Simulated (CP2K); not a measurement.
# Core excitations of anisole, part 2 of 2

Aim: the absorption lines of gas-phase anisole (C K edge), atom by atom, and how they depend on functional, basis and the core-level correction.

CP2K 2026.2; core excitations of anisole by linear-response TDDFT with core-valence separation.

So far. Step 2 (Relaxing the start structure): The optimisation converged. Bond lengths (Å): C1–O2 1.432, O2–C3 1.377, C3–C4 1.405, C3–C8 1.403, C4–C5 1.393, C5–C6 1.401, C6–C7 1.395, C7–C8 1.401, C–H 1.088 to 1.101.

## (3) C K edge, PBEh(45%), aug-cc-pVDZ (continued)

Level of this step: core excitations by linear-response TDDFT with core-valence separation, all-electron GAPW, PBEh(45%) (CP2K).

256 basis functions. The leading line of an atom is its first one with 35 % of the strongest within 2.5 eV of its lowest line over the strength cut. The first lines with a strength over 0.0015, states within 0.01 eV together:

```
                    atom  energy (eV)  states  strength, one atom
C1 (bonded to O and 3 H)       285.11       1              0.0326
                               285.32       1              0.0054
                               285.76       1              0.0166
                               286.01       1              0.0241
                               286.31       1              0.0071
                               286.81       1              0.0021
                               286.99       1              0.0050
C3 (bonded to 2 C and O)       283.19       1              0.0617
                               286.46       1              0.0183
                               287.08       1              0.0024
                               288.22       1              0.0019
                               288.57       1              0.0052
                               288.71       1              0.0098
                               289.15       1              0.0067
C4 (bonded to 2 C and H)       281.43       1              0.0481
                               284.28       1              0.0094
                               284.98       1              0.0024
                               285.43       1              0.0020
                               286.29       1              0.0031
                               286.36       1              0.0017
                               287.05       1              0.0048
C5 (bonded to 2 C and H)       281.44       1              0.0534
                               284.28       1              0.0106
                               285.23       1              0.0019
                               285.89       1              0.0020
                               286.40       1              0.0022
                               286.78       1              0.0044
                               287.14       1              0.0038
C6 (bonded to 2 C and H)       281.64       1              0.0510
                               284.03       1              0.0099
                               286.14       1              0.0029
                               286.33       1              0.0023
                               286.89       1              0.0034
                               287.42       1              0.0042
                               287.93       1              0.0019
```

On this uncorrected scale the thresholds (GW2X ionisation energy less its shift, from the run below) lie at C1 287.4, C3 287.7, C4 285.9, C5 286.1 and C6 285.9 eV; lines above them are discretised continuum.

Broadened with Gaussians of full width 0.5 eV, alike atoms added (oscillator strength per eV; rows of zeros left out):

```csv
E (eV),sum,C1,C3,C4
280.75,0.001,0.000,0.000,0.001
281.00,0.025,0.000,0.000,0.012
281.25,0.148,0.000,0.000,0.063
281.50,0.257,0.000,0.000,0.085
281.75,0.147,0.000,0.000,0.029
282.00,0.029,0.000,0.000,0.003
282.25,0.002,0.000,0.000,0.000
282.50,0.001,0.000,0.001,0.000
282.75,0.014,0.000,0.014,0.000
283.00,0.079,0.000,0.078,0.000
283.25,0.111,0.000,0.110,0.001
283.50,0.042,0.000,0.039,0.001
283.75,0.014,0.000,0.004,0.001
284.00,0.035,0.000,0.000,0.008
284.25,0.048,0.000,0.000,0.017
284.50,0.025,0.001,0.000,0.011
284.75,0.023,0.015,0.000,0.004
285.00,0.068,0.056,0.000,0.006
285.25,0.074,0.061,0.000,0.006
285.50,0.053,0.036,0.000,0.007
285.75,0.075,0.056,0.000,0.006
286.00,0.092,0.068,0.004,0.005
286.25,0.088,0.041,0.022,0.009
286.50,0.074,0.015,0.034,0.009
286.75,0.055,0.010,0.016,0.009
287.00,0.054,0.013,0.007,0.013
287.25,0.046,0.010,0.005,0.014
287.50,0.052,0.016,0.003,0.021
287.75,0.063,0.024,0.002,0.020
288.00,0.082,0.041,0.003,0.008
288.25,0.100,0.058,0.010,0.005
288.50,0.102,0.047,0.024,0.006
288.75,0.080,0.023,0.029,0.002
```

## (4) GW2X correction, C K edge

Changed: GW2X switched on. The orbitals of the earlier run with this functional and basis are copied in, so most of the SCF is skipped.

run.inp reads:

```
&GLOBAL
  PROJECT mol
  RUN_TYPE ENERGY
  PRINT_LEVEL LOW
  PREFERRED_DIAG_LIBRARY SCALAPACK
&END GLOBAL
&FORCE_EVAL
  &DFT
    BASIS_SET_FILE_NAME EMSL_BASIS_SETS
    POTENTIAL_FILE_NAME POTENTIAL
    AUTO_BASIS RI_XAS MEDIUM
    CHARGE 0
    &MGRID
      CUTOFF 300
      REL_CUTOFF 50
      NGRIDS 5
    &END MGRID
    &QS
      METHOD GAPW
    &END QS
    &POISSON
      PERIODIC NONE
      PSOLVER WAVELET
    &END POISSON
    &SCF
      SCF_GUESS RESTART
      EPS_SCF 1.0E-07
      MAX_SCF 60
    &END SCF
    &XC
      &XC_FUNCTIONAL
        &HYB_GGA_XC_PBEH
          _BETA 0.45
        &END HYB_GGA_XC_PBEH
      &END XC_FUNCTIONAL
      &HF
        FRACTION 0.45
        &MEMORY
          MAX_MEMORY 6000
        &END MEMORY
      &END HF
    &END XC
    &XAS_TDP
      &DONOR_STATES
        DEFINE_EXCITED BY_INDEX
        ATOM_LIST 1 3 4 5 6
        STATE_TYPES 1s 1s 1s 1s 1s
        N_SEARCH 8
        LOCALIZE
      &END DONOR_STATES
      TAMM_DANCOFF T
      N_EXCITED 30
      GRID C 150 200
      &KERNEL
        RI_REGION 3
        &XC_FUNCTIONAL
          &HYB_GGA_XC_PBEH
            _BETA 0.45
          &END HYB_GGA_XC_PBEH
        &END XC_FUNCTIONAL
        &EXACT_EXCHANGE
          FRACTION 0.45
        &END EXACT_EXCHANGE
      &END KERNEL
      &GW2X
      &END GW2X
    &END XAS_TDP
    &LOCALIZE
    &END LOCALIZE
  &END DFT
  &SUBSYS
    &CELL
      ABC 15 15 15
      PERIODIC NONE
    &END CELL
    &TOPOLOGY
      &CENTER_COORDINATES
      &END CENTER_COORDINATES
    &END TOPOLOGY
    &COORD
      C    -2.685412    0.146582   -0.211645
      O    -1.606570   -0.587119   -0.802543
      C    -0.338950   -0.303151   -0.345897
      C     0.701879   -1.041159   -0.933627
      C     2.018948   -0.818548   -0.538307
      C     2.319513    0.136635    0.441531
      C     1.281089    0.864716    1.022396
      C    -0.049101    0.653691    0.637884
      H    -3.597293   -0.222347   -0.693411
      H    -2.743902   -0.033789    0.873108
      H    -2.583232    1.227672   -0.396301
      H     0.456109   -1.781904   -1.693694
      H     2.819465   -1.396960   -0.999958
      H     3.350862    0.310178    0.746137
      H     1.496635    1.611218    1.787291
      H    -0.840038    1.234284    1.107036
    &END COORD
    &KIND C
      BASIS_SET aug-cc-pVDZ
      POTENTIAL ALL
    &END KIND
    &KIND O
      BASIS_SET aug-cc-pVDZ
      POTENTIAL ALL
    &END KIND
    &KIND H
      BASIS_SET aug-cc-pVDZ
      POTENTIAL ALL
    &END KIND
  &END SUBSYS
&END FORCE_EVAL
```

Started as:

```console
$ OMP_NUM_THREADS=2 cp2k.psmp -i run.inp -o run.out
```

Numbers of over 12 decimals in the logs are rounded to 6 here.

The log of the run:

```text
 [... SCF ...]
 Total energy:                                              -346.435510
 [...]
  # Start of calculations for donor state of type 1s for atom   4 of kind C
    The following localized MO(s) have been associated with the donor state(s)
    based on the overlap with the components of a minimal STO basis:
                                             Spin   MO index     overlap(sum)
                                                1          7          0.97528
    The next best overlap for spin 1 is 0.00000 for MO with index    1
    Mulliken population analysis retricted to the associated MO(s) yields:
                                                  Spin  MO index     charge
                                                     1         7      0.973
    - GW2X correction for donor MO with spin  1 and MO index    7:
                             iteration                convergence (eV)
                                     1                       11.120059
                                     2                        2.221677
                                     3                        0.033300
                                     4                        0.000007
      Final GW2X shift for this donor MO (eV):   5.729555
    Calculations done:
    First singlet XAS excitation energy (eV):                287.158629
    Ionization potentials for XPS (GW2X):                    291.638478
  # Start of calculations for donor state of type 1s for atom   5 of kind C
    The following localized MO(s) have been associated with the donor state(s)
    based on the overlap with the components of a minimal STO basis:
                                             Spin   MO index     overlap(sum)
                                                1          5          0.97783
    The next best overlap for spin 1 is 0.00000 for MO with index    1
    Mulliken population analysis retricted to the associated MO(s) yields:
                                                  Spin  MO index     charge
                                                     1         5      0.976
    - GW2X correction for donor MO with spin  1 and MO index    5:
                             iteration                convergence (eV)
[...]
Final GW2X shift for this donor MO (eV):   5.777889
    Calculations done:
    First singlet XAS excitation energy (eV):                287.217822
    Ionization potentials for XPS (GW2X):                    291.874291
  # Computing the RI 3-center Exchange integrals for batch    2(/   3) of 1 atoms of kind: C
  # Start of calculations for donor state of type 1s for atom   6 of kind C
    The following localized MO(s) have been associated with the donor state(s)
    based on the overlap with the components of a minimal STO basis:
                                             Spin   MO index     overlap(sum)
[...]
The next best overlap for spin 1 is 0.00000 for MO with index    1
    Mulliken population analysis retricted to the associated MO(s) yields:
                                                  Spin  MO index     charge
[...]
- GW2X correction for donor MO with spin  1 and MO index    8:
                             iteration                convergence (eV)
[...]
Final GW2X shift for this donor MO (eV):   5.741328
    Calculations done:
    First singlet XAS excitation energy (eV):                287.381854
    Ionization potentials for XPS (GW2X):                    291.600007
  # Computing the RI 3-center Exchange integrals for batch    3(/   3) of 2 atoms of kind: C
  # Start of calculations for donor state of type 1s for atom   1 of kind C
    The following localized MO(s) have been associated with the donor state(s)
    based on the overlap with the components of a minimal STO basis:
                                             Spin   MO index     overlap(sum)
[...]
The next best overlap for spin 1 is 0.00000 for MO with index    1
    Mulliken population analysis retricted to the associated MO(s) yields:
                                                  Spin  MO index     charge
[...]
- GW2X correction for donor MO with spin  1 and MO index    3:
                             iteration                convergence (eV)
[...]
Final GW2X shift for this donor MO (eV):   6.568269
    Calculations done:
    First singlet XAS excitation energy (eV):                291.681021
    Ionization potentials for XPS (GW2X):                    293.935644
  # Start of calculations for donor state of type 1s for atom   3 of kind C
    The following localized MO(s) have been associated with the donor state(s)
    based on the overlap with the components of a minimal STO basis:
                                             Spin   MO index     overlap(sum)
                                                1          2          0.98157
    The next best overlap for spin 1 is 0.00000 for MO with index    1
    Mulliken population analysis retricted to the associated MO(s) yields:
                                                  Spin  MO index     charge
                                                     1         2      0.980
    - GW2X correction for donor MO with spin  1 and MO index    2:
                             iteration                convergence (eV)
[...]
3                        0.032069
                                     4                        0.000006
      Final GW2X shift for this donor MO (eV):   5.550389
    Calculations done:
    First singlet XAS excitation energy (eV):                288.737727
    Ionization potentials for XPS (GW2X):                    293.265065
  !===========================================================================!
  !     End of TDDFPT driven X-rays absorption spectroscopy calculations      !
  !===========================================================================!
 ENERGY| Total FORCE_EVAL ( QS ) energy [hartree]           -344.602902
```

It took 62 s on 2 threads of Arm Neoverse V2, shared host; peak memory 4 GiB.

The closing ENERGY line (-344.603 Ha) differs from the SCF total energy (-346.436 Ha); it is printed after the GW2X step and isn't used here.

Against PBEh(45%) in aug-cc-pVDZ, the leading lines move by +6.57 eV (C1, to 291.68), +5.55 eV (C3, to 288.74), +5.73 eV (C4, to 287.16), +5.78 eV (C5, to 287.22) and +5.74 eV (C6, to 287.38).

```csv
atom,GW2X shift (eV),core ionisation energy (eV),leading line (eV),term value (eV)
C1,6.57,293.94,291.68,2.26
C3,5.55,293.27,288.74,4.53
C4,5.73,291.64,287.16,4.48
C5,5.78,291.87,287.22,4.65
C6,5.74,291.60,287.38,4.22
```

## (5) Another basis, C K edge

Changed: basis from aug-cc-pVDZ to 6-31G*.

run.inp reads:

```
&GLOBAL
  PROJECT mol
  RUN_TYPE ENERGY
  PRINT_LEVEL LOW
  PREFERRED_DIAG_LIBRARY SCALAPACK
&END GLOBAL
&FORCE_EVAL
  &DFT
    BASIS_SET_FILE_NAME EMSL_BASIS_SETS
    POTENTIAL_FILE_NAME POTENTIAL
    AUTO_BASIS RI_XAS MEDIUM
    CHARGE 0
    &MGRID
      CUTOFF 300
      REL_CUTOFF 50
      NGRIDS 5
    &END MGRID
    &QS
      METHOD GAPW
    &END QS
    &POISSON
      PERIODIC NONE
      PSOLVER WAVELET
    &END POISSON
    &SCF
      SCF_GUESS ATOMIC
      EPS_SCF 1.0E-07
      MAX_SCF 60
    &END SCF
    &XC
      &XC_FUNCTIONAL
        &HYB_GGA_XC_PBEH
          _BETA 0.45
        &END HYB_GGA_XC_PBEH
      &END XC_FUNCTIONAL
      &HF
        FRACTION 0.45
        &MEMORY
          MAX_MEMORY 6000
        &END MEMORY
      &END HF
    &END XC
    &XAS_TDP
      &DONOR_STATES
        DEFINE_EXCITED BY_INDEX
        ATOM_LIST 1 3 4 5 6
        STATE_TYPES 1s 1s 1s 1s 1s
        N_SEARCH 8
        LOCALIZE
      &END DONOR_STATES
      TAMM_DANCOFF T
      N_EXCITED 30
      GRID C 150 200
      &KERNEL
        RI_REGION 3
        &XC_FUNCTIONAL
          &HYB_GGA_XC_PBEH
            _BETA 0.45
          &END HYB_GGA_XC_PBEH
        &END XC_FUNCTIONAL
        &EXACT_EXCHANGE
          FRACTION 0.45
        &END EXACT_EXCHANGE
      &END KERNEL
    &END XAS_TDP
    &LOCALIZE
    &END LOCALIZE
  &END DFT
  &SUBSYS
    &CELL
      ABC 15 15 15
      PERIODIC NONE
    &END CELL
    &TOPOLOGY
      &CENTER_COORDINATES
      &END CENTER_COORDINATES
    &END TOPOLOGY
    &COORD
      C    -2.685412    0.146582   -0.211645
      O    -1.606570   -0.587119   -0.802543
      C    -0.338950   -0.303151   -0.345897
      C     0.701879   -1.041159   -0.933627
      C     2.018948   -0.818548   -0.538307
      C     2.319513    0.136635    0.441531
      C     1.281089    0.864716    1.022396
      C    -0.049101    0.653691    0.637884
      H    -3.597293   -0.222347   -0.693411
      H    -2.743902   -0.033789    0.873108
      H    -2.583232    1.227672   -0.396301
      H     0.456109   -1.781904   -1.693694
      H     2.819465   -1.396960   -0.999958
      H     3.350862    0.310178    0.746137
      H     1.496635    1.611218    1.787291
      H    -0.840038    1.234284    1.107036
    &END COORD
    &KIND C
      BASIS_SET 6-31G*
      POTENTIAL ALL
    &END KIND
    &KIND O
      BASIS_SET 6-31G*
      POTENTIAL ALL
    &END KIND
    &KIND H
      BASIS_SET 6-31G*
      POTENTIAL ALL
    &END KIND
  &END SUBSYS
&END FORCE_EVAL
```

The log of the run:

```text
 [... SCF ...]
 Total energy:                                              -346.387311
 [...]
  # Start of calculations for donor state of type 1s for atom   4 of kind C
    The following localized MO(s) have been associated with the donor state(s)
    based on the overlap with the components of a minimal STO basis:
                                             Spin   MO index     overlap(sum)
                                                1          7          0.99717
[...]
Mulliken population analysis retricted to the associated MO(s) yields:
                                                  Spin  MO index     charge
                                                     1         2      0.998
    Calculations done:
    First singlet XAS excitation energy (eV):                283.270269
  !===========================================================================!
  !     End of TDDFPT driven X-rays absorption spectroscopy calculations      !
  !===========================================================================!
 ENERGY| Total FORCE_EVAL ( QS ) energy [hartree]           -346.387311
```

The job ended after 56 s (2 threads; peak memory 1.8 GiB; 89 s of CPU time).

Against PBEh(45%) in aug-cc-pVDZ, the leading lines move by +0.33 eV (C1, to 285.44), +0.08 eV (C3, to 283.27), +0.08 eV (C4, to 281.51), +0.05 eV (C5, to 281.49) and +0.06 eV (C6, to 281.70); the strength of C1's goes from 0.0326 to 0.0527. The next line of C1 over the strength cut lies 0.68 eV higher, against 0.21.

```csv
atom,energy (eV),states,"strength, one atom"
C1 (bonded to O and 3 H),285.44,1,0.0527
,286.12,1,0.0111
,286.83,1,0.0323
,287.14,1,0.0161
C3 (bonded to 2 C and O),283.27,1,0.0613
,286.97,1,0.0340
,288.97,1,0.0018
,289.52,1,0.0018
C4 (bonded to 2 C and H),281.51,1,0.0477
,285.54,1,0.0233
,287.48,1,0.0079
,288.12,1,0.0050
C5 (bonded to 2 C and H),281.49,1,0.0526
,285.59,1,0.0248
,287.95,1,0.0093
,288.33,1,0.0041
C6 (bonded to 2 C and H),281.70,1,0.0502
,285.40,1,0.0240
,287.65,1,0.0065
,288.09,1,0.0020
```

## (6) The C K edge level by level

```csv
level,exact exchange (%),C1 (eV),C3 (eV),C4 (eV),C5 (eV),C6 (eV)
PBEh(45%),45,285.11,283.19,281.43,281.44,281.64
PBEh(45%) + GW2X,45,291.68,288.74,287.16,287.22,287.38
```

Leading lines.

## (7) Summary of results

```yaml
c_1s_ionisation_energy_pbeh_45_gw2x: C1 293.94, C3 293.27, C4 291.64, C5 291.87 and C6 291.60 eV
c_k_edge_leading_lines_pbeh_45_gw2x: C1 291.68 eV, C3 288.74 eV, C4 287.16 eV, C5 287.22 eV and C6 287.38 eV
```

In words: At PBEh(45%) + GW2X the leading lines run from C4 (bonded to 2 C and H) to C1 (bonded to O and 3 H) over 4.52 eV. Lines are vertical, at one geometry, with no vibrational structure. GW2X ionisation energies and lines can be off by 1 to 2 eV either way, and a good line position may hide errors that cancel. Atoms with the same bonds but other surroundings in this conformer are left out. These values hold no scalar relativity, about 0.1 eV for C 1s. Rydberg lines, and the discretised continuum above threshold, depend on the basis and the box.

[Banner, clock and machine lines of the logs are left out without a mark of their own.]

[Logs are printed without paths, hosts, clocks, repeated set-up lines and the standing remarks that a program may print on its own settings, such as how far it seeks lower states.]

[Hosts, paths, dates, database ids (printed as entryN), source tags and the programs' standing remarks are cut or masked in the printed files.]
